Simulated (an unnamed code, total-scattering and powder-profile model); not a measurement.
## What does this PDF say?

The sample is crystalline TiRuS2. Simulated PDF in the usual small-box form: Gaussian pair peaks weighted by bi bj/⟨b⟩² (atomic numbers for X-rays), the baseline −4πρ₀r, resolution damping and a Fourier cut at Qmax. Settings: X-ray weights (bi = Z), Uiso Ru 0.0114, Ti 0.0112, S 0.0139 Å², Qmax 25 Å⁻¹, Qdamp 0.04 Å⁻¹, Qbroad 0.02 Å⁻¹, δ₂ 2.5 Å², r up to 10.0 Å.

r in Å, G in Å⁻²: 0.90 -0.6, 1.00 -0.7, 1.10 -0.8, 1.20 -0.9, 1.30 -0.9, 1.40 -1.0, 1.50 -1.1, 1.60 -1.1, 1.70 -1.2, 1.80 -1.3, 1.90 -1.4, 2.00 -1.4, 2.10 -1.2, 2.20 0.1, 2.30 2.8, 2.40 3.9, 2.50 1.9, 2.60 -0.7, 2.70 -1.7, 2.80 -2.0, 2.90 -1.8, 3.00 -0.9, 3.10 1.5, 3.20 4.1, 3.30 4.0, 3.40 1.4, 3.50 -0.9, 3.60 -1.9, 3.70 -2.0, 3.80 -1.1, 3.90 0.7, 4.00 2.3, 4.10 2.6, 4.20 2.0, 4.30 0.9, 4.40 -0.7, 4.50 -2.1, 4.60 -2.8, 4.70 -2.8, 4.80 -2.8, 4.90 -2.4, 5.00 -1.5, 5.10 0.0, 5.20 1.1, 5.30 1.4, 5.40 1.2, 5.50 1.4, 5.60 1.7, 5.70 1.0, 5.80 -0.6, 5.90 -1.8, 6.00 -1.7, 6.10 -0.5, 6.20 1.2, 6.30 2.5, 6.40 2.7, 6.50 1.8, 6.60 0.1, 6.70 -1.2, 6.80 -1.1, 6.90 -0.7, 7.00 -0.9, 7.10 -1.4, 7.20 -1.6, 7.30 -1.7, 7.40 -2.1, 7.50 -2.4, 7.60 -1.5, 7.70 0.3, 7.80 1.9, 7.90 1.9, 8.00 0.5, 8.10 -1.2, 8.20 -1.7, 8.30 -0.7, 8.40 1.2, 8.50 3.0, 8.60 3.1, 8.70 1.3, 8.80 -0.2, 8.90 0.3, 9.00 2.2, 9.10 3.2, 9.20 2.0, 9.30 -0.8, 9.40 -2.8, 9.50 -3.0, 9.60 -1.6, 9.70 -0.1, 9.80 0.2, 9.90 -0.2, 10.00 -0.1

**Question.** Assign the peaks at low r and give the coordination.

| maximum (Å) | G (Å⁻²) | heaviest pairs near it |
| --- | --- | --- |
| 2.38 | 4.0 | Ru–S 2.391 Å, 6 per Ru on average; Ti–S 2.361 Å, 2 per Ti on average |
| 3.25 | 4.4 | Ru–Ru 3.246 Å, 6 per Ru on average; S–S 3.246 Å, 6 per S on average; Ti–Ti 3.246 Å, 6 per Ti on average |
| 4.08 | 2.6 | Ti–S 4.014 Å, 12 per Ti on average; Ru–S 4.031 Å, 6 per Ru on average |

Weights bi bj/⟨b⟩² an atom pair: Ru–Ru 3.23, Ru–Ti 1.61, Ru–S 1.17, Ti–Ti 0.81, Ti–S 0.59, S–S 0.43.

Below the shortest distance G follows −4πρ₀r with ρ₀ = 0.0570 Å⁻³, a slope of -0.716 Å⁻³. The cut at Qmax adds ripples of period 2π/Qmax = 0.25 Å.

The structure:

Space group R-3m (no. 166), a = 3.2458 Å, c = 23.0707 Å.

| site | atom | x | y | z |
| --- | --- | --- | --- | --- |
| 3b | Ru | 2/3 | 1/3 | 5/6 |
| 3a | Ti | 0 | 0 | 0 |
| 6c | S | 1/3 | 2/3 | 0.7690 |

The structure is made up (other elements in a known structure type) and was relaxed with DFT (PBE) in that symmetry; it need not be stable.

Run time: 20 s on 4 threads of Arm Neoverse V1, shared host (unnamed code, cell relaxation, PBE, TiRuS2, 4 atoms, k-mesh 9×9×9, cutoff 420 eV).

[A formula made up here can match a known compound.]
